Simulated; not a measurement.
Records of electronic-structure calculations.

```
LiCd in the Bh ordering: electron–phonon coupling and resistivity
1.0
     3.10623    0.00000    0.00000
    -1.55311    2.69007    0.00000
     0.00000    0.00000    4.77061
Cd Li
1 1
Direct
  0.33333 0.66667 0.25000
  0.66667 0.33333 0.75000
# method: DFT PBE, scalar-relativistic, plane waves, PAW
# program: unnamed code
# settings of one run: cutoff 420 eV, 12×12×6 k-mesh, Methfessel-Paxton occupations, smearing width 0.2 eV, 18×18×8 scattering mesh, 3×3×2 q-mesh
# cost: 9 runs, 9.3 min in all on 4 threads of Arm Neoverse V2, shared host (the runs of this entry)
# notes: The structure was built from a prototype and need not be the compound’s stable phase. The program’s warnings: eigensolver not converged. The resistivity is not converged: the component that moves most changes by 15 % between the two finest meshes at 300 K. The structure is a hand-built model. In the run quoted no mode is imaginary at the wavevectors of the 3×3×2 mesh; wavevectors off that mesh are interpolated. Only scattering by harmonic phonons counts; impurities, grain boundaries and thermal expansion are left out. The structure was built by hand as an ordered model, and its stability against other phases was not tested.
# run: PBE, q 3×3×2, k 12×12×6, scattering 18×18×8
# coupling constant λ: 0.861
# log mean phonon energy ħω_log: 5.7 meV
# states at the Fermi level: 0.449 states/eV/spin/cell
# resistivity at 300 K: 14.4, 14.4, 20.0 μΩ cm (xx, yy, zz)
# Drude plasma energy: 7.98, 7.98, 6.51 eV (xx, yy, zz)
# resistivity times mean free path: 8.31, 8.31, 11.8 × 10⁻¹⁶ Ω m² (xx, yy, zz)
# Hall coefficient at 300 K: -0.65, -0.65, -18 (field along x, y, z) × 10⁻¹¹ m³/C
# change between its two finest scattering meshes: λ 7 %, resistivity at 300 K 15 %
# time of that run: 3.6 min
# mean coupling λ at the supercell's wavevectors, PBE, k 10×10×5, width 0.065 eV: 2.60; 1.47 on the denser mesh 12×12×8
```

[Logs are printed without paths, hosts, clocks, repeated set-up lines and the standing remarks that a program may print on its own settings, such as how far it seeks lower states.]

[Hosts, paths, dates, database ids (printed as entryN), source tags and the programs' standing remarks are cut or masked in the printed files.]
